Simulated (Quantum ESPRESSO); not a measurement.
# CeO2 (invented, started as CdI2): band edges, effective masses and transport

Wanted: the gap, valleys, effective masses and constant-relaxation-time transport of CeO2 (invented, started as CdI2).

Main program and level: Quantum ESPRESSO 7.5; DFT PBE, scalar-relativistic, plane waves, SSSP efficiency pseudopotentials.

**1. Starting point**

The structure is trigonal, space group P-3m1 (No. 164). Conventional cell: a = 3.210 Å, b = 3.210 Å, c = 5.521 Å, α = 90.00°, β = 90.00°, γ = 120.00°. Nearest to Ce lie 6 O at 2.27 Å. Nearest to O lie 3 Ce at 2.27 Å. Farther neighbours and most contacts between anions are not listed.

**2. A first look on a coarse mesh**

A cheap first run: it tells metal from semiconductor and sets the mesh and the occupations of what follows.

File probe.in:

```
&control
   calculation = 'scf'
   prefix = 'x'
   outdir = './tmp'
   pseudo_dir = './pseudo'
   tprnfor = .true.
   tstress = .true.
   verbosity = 'high'
/
&system
   ibrav = 0
   nat = 3
   ntyp = 2
   ecutwfc = 60.0
   ecutrho = 480.0
   occupations = 'smearing'
   smearing = 'gaussian'
   degauss = 0.01
/
&electrons
   conv_thr = 1.0d-07
   mixing_beta = 0.7
   electron_maxstep = 100
/
ATOMIC_SPECIES
 Ce    140.1160  Ce.upf
 O      15.9990  O.upf
CELL_PARAMETERS angstrom
     3.210261307    0.000000000    0.000000000
    -1.605130654    2.780167845    0.000000000
     0.000000000    0.000000000    5.521170000
ATOMIC_POSITIONS crystal
 Ce     0.000000000   0.000000000   0.000000000
 O      0.333333333   0.666666667   0.237375000
 O      0.666666667   0.333333333   0.762625000
K_POINTS automatic
 6 6 4 0 0 0
```

Run with:

```sh
$ OMP_NUM_THREADS=1 mpirun -n 4 pw.x -nk 4 -in probe.in > probe.out
```

The log of the run:

```text
Program PWSCF v.7.5

     This program is part of the open-source Quantum ESPRESSO suite
     for quantum simulation of materials; please cite
         "P. Giannozzi et al., J. Phys.:Condens. Matter 21 395502 (2009);
         "P. Giannozzi et al., J. Phys.:Condens. Matter 29 465901 (2017);
         "P. Giannozzi et al., J. Chem. Phys. 152 154105 (2020);
     in publications or presentations arising from this work. More details at

     file Ce.upf: wavefunction(s)  6S 0P 5D 0D 4F 0F renormalized
     file O.upf: wavefunction(s)  2P renormalized
     Message from routine setup:
     using ibrav=0 with symmetry is DISCOURAGED, use correct ibrav instead

     G-vector sticks info
     --------------------
     sticks:   dense  smooth     PW     G-vecs:    dense   smooth      PW
     Sum        1213     595    187                58993    20841    3467

     Using Slab Decomposition

     bravais-lattice index     =            0
     lattice parameter (alat)  =       6.0665  a.u.
     unit-cell volume          =     332.5363 (a.u.)^3
     number of atoms/cell      =            3
     number of atomic types    =            2
     number of electrons       =        24.00
     number of Kohn-Sham states=           16
     kinetic-energy cutoff     =      60.0000  Ry
     charge density cutoff     =     480.0000  Ry
     scf convergence threshold =      1.0E-07
     mixing beta               =       0.7000
     number of iterations used =            8  plain     mixing
     Exchange-correlation= SLA  PW   PBX  PBC
                           (   1   4   3   4   0   0   0)

     celldm(1)=   6.066515  celldm(2)=   0.000000  celldm(3)=   0.000000
     celldm(4)=   0.000000  celldm(5)=   0.000000  celldm(6)=   0.000000

     crystal axes: (cart. coord. in units of alat)
               a(1) = (   1.000000   0.000000   0.000000 )
               a(2) = (  -0.500000   0.866025   0.000000 )
               a(3) = (   0.000000   0.000000   1.719851 )

     reciprocal axes: (cart. coord. in units 2 pi/alat)
               b(1) = (  1.000000  0.577350 -0.000000 )
               b(2) = (  0.000000  1.154701  0.000000 )
               b(3) = (  0.000000 -0.000000  0.581446 )

     PseudoPot. # 1 for Ce read from file:
     ./pseudo/Ce.upf
     Pseudo is Projector augmented-wave + core cor, Zval = 12.0
     Shape of augmentation charge: BESSEL
     Using radial grid of 1102 points,  8 beta functions with:
                l(1) =   0
                l(2) =   0
                l(3) =   1
                l(4) =   1
                l(5) =   2
                l(6) =   2
                l(7) =   3
                l(8) =   3
     Q(r) pseudized with 0 coefficients

     PseudoPot. # 2 for O  read from file:
     ./pseudo/O.upf
     Pseudo is Projector augmented-wave + core cor, Zval =  6.0
     Shape of augmentation charge: BESSEL
     Using radial grid of 1095 points,  4 beta functions with:
                l(1) =   0
                l(2) =   0
                l(3) =   1
                l(4) =   1
     Q(r) pseudized with 0 coefficients

     atomic species   valence    mass     pseudopotential
     Ce               12.00   140.11600     Ce( 1.00)
     O                 6.00    15.99900     O ( 1.00)

     12 Sym. Ops., with inversion, found

                                    s                        frac. trans.

      isym =  1     identity

 cryst.   s( 1) = (     1          0          0      )
                  (     0          1          0      )
                  (     0          0          1      )

 cart.    s( 1) = (  1.0000000  0.0000000  0.0000000 )
                  (  0.0000000  1.0000000  0.0000000 )
                  (  0.0000000  0.0000000  1.0000000 )

      isym =  2     180 deg rotation - cart. axis [1,0,0]

 cryst.   s( 2) = (     1          0          0      )
                  (    -1         -1          0      )
                  (     0          0         -1      )

 cart.    s( 2) = (  1.0000000  0.0000000  0.0000000 )
                  (  0.0000000 -1.0000000  0.0000000 )
                  (  0.0000000  0.0000000 -1.0000000 )

      isym =  3     120 deg rotation - cryst. axis [0,0,1]

 cryst.   s( 3) = (     0          1          0      )
                  (    -1         -1          0      )
                  (     0          0          1      )

 cart.    s( 3) = ( -0.5000000 -0.8660254  0.0000000 )
                  (  0.8660254 -0.5000000  0.0000000 )
                  (  0.0000000  0.0000000  1.0000000 )

      isym =  4     120 deg rotation - cryst. axis [0,0,-1]

 cryst.   s( 4) = (    -1         -1          0      )
                  (     1          0          0      )
                  (     0          0          1      )

 cart.    s( 4) = ( -0.5000000  0.8660254  0.0000000 )
                  ( -0.8660254 -0.5000000  0.0000000 )
                  (  0.0000000  0.0000000  1.0000000 )

      isym =  5     180 deg rotation - cryst. axis [0,1,0]

 cryst.   s( 5) = (    -1         -1          0      )
[...]
cart.    s( 5) = ( -0.5000000 -0.8660254  0.0000000 )
[...]
isym =  6     180 deg rotation - cryst. axis [1,1,0]

 cryst.   s( 6) = (     0          1          0      )
[...]
cart.    s( 6) = ( -0.5000000  0.8660254  0.0000000 )
[...]
isym =  7     inversion

 cryst.   s( 7) = (    -1          0          0      )
[...]
cart.    s( 7) = ( -1.0000000 -0.0000000  0.0000000 )
[...]
isym =  8     inv. 180 deg rotation - cart. axis [1,0,0]

 cryst.   s( 8) = (    -1          0          0      )
[...]
cart.    s( 8) = ( -1.0000000 -0.0000000  0.0000000 )
[...]
isym =  9     inv. 120 deg rotation - cryst. axis [0,0,1]

 cryst.   s( 9) = (     0         -1          0      )
[...]
cart.    s( 9) = (  0.5000000  0.8660254  0.0000000 )
[...]
isym = 10     inv. 120 deg rotation - cryst. axis [0,0,-1]

 cryst.   s(10) = (     1          1          0      )
[...]
cart.    s(10) = (  0.5000000 -0.8660254  0.0000000 )
[...]
isym = 11     inv. 180 deg rotation - cryst. axis [0,1,0]

 cryst.   s(11) = (     1          1          0      )
                  (     0         -1          0      )
                  (     0          0          1      )

 cart.    s(11) = (  0.5000000  0.8660254  0.0000000 )
                  (  0.8660254 -0.5000000  0.0000000 )
                  (  0.0000000  0.0000000  1.0000000 )

[...]
k = 0.0000-0.5774-0.2907 (  2596 PWs)   bands (ev):

[...]
occupation numbers
[...]
k = 0.1667 0.2887 0.0000 (  2619 PWs)   bands (ev):

[...]
occupation numbers
[...]
k = 0.1667 0.2887 0.1454 (  2611 PWs)   bands (ev):

[...]
occupation numbers
[...]
k = 0.1667 0.2887-0.2907 (  2624 PWs)   bands (ev):

[...]
occupation numbers
[...]
k = 0.1667 0.4811 0.0000 (  2604 PWs)   bands (ev):

[...]
occupation numbers
[...]
k = 0.1667 0.4811 0.1454 (  2599 PWs)   bands (ev):

[...]
occupation numbers
[...]
k = 0.1667 0.4811-0.2907 (  2606 PWs)   bands (ev):

[...]
occupation numbers
[...]
k = 0.3333 0.5774 0.0000 (  2604 PWs)   bands (ev):

[...]
occupation numbers
[...]
k = 0.3333 0.5774 0.1454 (  2607 PWs)   bands (ev):

[...]
occupation numbers
[...]
k = 0.3333 0.5774-0.2907 (  2592 PWs)   bands (ev):

[...]
occupation numbers
[...]
k = 0.0000 0.1925-0.1454 (  2628 PWs)   bands (ev):

[...]
occupation numbers
[...]
k = 0.0000 0.3849-0.1454 (  2611 PWs)   bands (ev):

   -25.5303 -11.5754 -10.1327  -7.7570  -7.1692  -5.5247   4.4782   4.9798
     5.0888   6.0294   6.4339   6.7745   8.8003   8.9340   9.1670   9.3133

     occupation numbers
     1.0000   1.0000   1.0000   1.0000   1.0000   1.0000   1.0000   1.0000
     1.0000   1.0000   1.0000   1.0000   0.0000   0.0000   0.0000   0.0000

          k =-0.1667 0.4811-0.1454 (  2599 PWs)   bands (ev):

   -25.3539 -11.8440 -10.2048  -8.2895  -6.9962  -5.8427   4.5130   5.0379
     5.1906   6.1930   6.6574   6.9342   8.8555   8.9470   9.2049   9.2731

     occupation numbers
     1.0000   1.0000   1.0000   1.0000   1.0000   1.0000   1.0000   1.0000
     1.0000   1.0000   1.0000   1.0000   0.0000   0.0000   0.0000   0.0000

     the Fermi energy is     7.9564 ev

!    total energy              =    -565.63110353 Ry
     total all-electron energy =      -783.324888 Ry
     estimated scf accuracy    <       0.00000009 Ry
     smearing contrib. (-TS)   =      -0.00000000 Ry
     internal energy E=F+TS    =    -565.63110353 Ry

     The total energy is F=E-TS. E is the sum of the following terms:
     one-electron contribution =     -50.43766374 Ry
     hartree contribution      =      40.89684865 Ry
     xc contribution           =     -28.76960262 Ry
     ewald contribution        =    -103.49301324 Ry
     one-center paw contrib.   =    -423.82767258 Ry
      -> PAW hartree energy AE =      44.51172466 Ry
      -> PAW hartree energy PS =     -44.32565795 Ry
      -> PAW xc energy AE      =    -417.06066671 Ry
      -> PAW xc energy PS      =      12.10340124 Ry
      -> total E_H with PAW    =      41.08291537 Ry
      -> total E_XC with PAW   =    -433.72686809 Ry

     convergence has been achieved in  26 iterations

     Forces acting on atoms (cartesian axes, Ry/au):

     atom    1 type  1   force =     0.00000000   -0.00000000    0.00000000
     atom    2 type  2   force =    -0.00000000   -0.00000000   -0.07940693
     atom    3 type  2   force =     0.00000000    0.00000000    0.07940693
     The non-local contrib.  to forces
     atom    1 type  1   force =     0.00000000   -0.00000000    0.00000000
     atom    2 type  2   force =    -0.00000000   -0.00000000   -0.81615565
     atom    3 type  2   force =     0.00000000    0.00000000    0.81615565
     The ionic contribution  to forces
     atom    1 type  1   force =    -0.00000000   -0.00000000   -0.00000000
     atom    2 type  2   force =     0.00000001   -0.00000000   11.91513803
     atom    3 type  2   force =    -0.00000001    0.00000000  -11.91513803
     The local contribution  to forces
     atom    1 type  1   force =     0.00000000    0.00000000   -0.00000000
     atom    2 type  2   force =     0.00000013   -0.00000007  -11.18482076
     atom    3 type  2   force =    -0.00000013    0.00000007   11.18482076
     The core correction contribution to forces
     atom    1 type  1   force =     0.00000000    0.00000000   -0.00000000
     atom    2 type  2   force =     0.00000000   -0.00000000    0.00676975
     atom    3 type  2   force =    -0.00000000    0.00000000   -0.00676975
     The Hubbard contrib.    to forces
     atom    1 type  1   force =     0.00000000    0.00000000    0.00000000
     atom    2 type  2   force =     0.00000000    0.00000000    0.00000000
     atom    3 type  2   force =     0.00000000    0.00000000    0.00000000
     The SCF correction term to forces
     atom    1 type  1   force =     0.00000000    0.00000000    0.00000000
     atom    2 type  2   force =    -0.00000000    0.00000000   -0.00033830
     atom    3 type  2   force =     0.00000000   -0.00000000    0.00033830

     Total force =     0.112298     Total SCF correction =     0.000478

     Computing stress (Cartesian axis) and pressure

          total   stress  (Ry/bohr**3)                   (kbar)     P=      146.89
   0.00207657   0.00000000   0.00000000          305.47        0.00        0.00
   0.00000000   0.00207657   0.00000000            0.00      305.47        0.00
   0.00000000   0.00000000  -0.00115760            0.00        0.00     -170.29

     kinetic stress (kbar)  16573.87      0.00      0.00
                                0.00  16573.87      0.00
                                0.00      0.00  16373.95

     local   stress (kbar) -25018.38      0.00     -0.00
                                0.00 -25018.38      0.00
                               -0.00      0.00  15658.43

     nonloc. stress (kbar)   8168.45      0.00      0.00
                                0.00   8168.45      0.00
                                0.00     -0.00   8163.95

     hartree stress (kbar)  11289.17     -0.00     -0.00
                               -0.00  11289.17     -0.00
                               -0.00     -0.00  -4486.69

     exc-cor stress (kbar)  -1897.26     -0.00      0.00
                               -0.00  -1897.26     -0.00
                                0.00     -0.00  -1911.34

     corecor stress (kbar)  -1936.35      0.00     -0.00
                                0.00  -1936.35      0.00
                               -0.00      0.00  -1934.15

     ewald   stress (kbar)  -6874.03     -0.00      0.00
                               -0.00  -6874.03     -0.00
                                0.00     -0.00 -32034.46

     hubbard stress (kbar)      0.00      0.00      0.00
                                0.00      0.00      0.00
                                0.00      0.00      0.00

     DFT-D   stress (kbar)      0.00      0.00      0.00
[...]
XDM     stress (kbar)      0.00      0.00      0.00
[...]
dft-nl  stress (kbar)      0.00      0.00      0.00
                                0.00      0.00      0.00
                                0.00      0.00      0.00

     TS-vdW  stress (kbar)      0.00      0.00      0.00
                                0.00      0.00      0.00
                                0.00      0.00      0.00

     MDB     stress (kbar)      0.00      0.00      0.00
                                0.00      0.00      0.00
                                0.00      0.00      0.00

     3D-RISM stress (kbar)      0.00      0.00      0.00
                                0.00      0.00      0.00
                                0.00      0.00      0.00

     Writing all to output data dir ./tmp/x.save/ :
     XML data file, charge density, pseudopotentials, collected wavefunctions

   JOB DONE.
```

It took 29 s on 4 MPI ranks of Arm Neoverse V2, shared host; peak memory 0.22 GiB.

A gap read on the k-mesh alone can miss the band edges.

Numbers from this step:

```yaml
free_energy: -7695.8032 eV
energy_per_atom: -2565.2677 eV
volume_per_atom: 16.43 Å³
pressure: 14.69 GPa
gap_on_the_ground_state_mesh: 1.223 eV
```

Force by atom:

```csv
atom,x (eV/Å),y (eV/Å),z (eV/Å),size
Ce1,0.00,0.00,0.00,0.00
O2,0.00,0.00,-2.04,2.04
O3,0.00,0.00,2.04,2.04
```

The cell starts compressed (14.7 GPa), and the mesh shows a gap of 1.22 eV.

[end of part 1 of 6]

[Launcher and loader lines and one remark on files are left out of these logs.]

[Logs are printed without paths, hosts, clocks, repeated set-up lines and the standing remarks that a program may print on its own settings, such as how far it seeks lower states.]

[Hosts, paths, dates, database ids (printed as entryN), source tags and the programs' standing remarks are cut or masked in the printed files.]
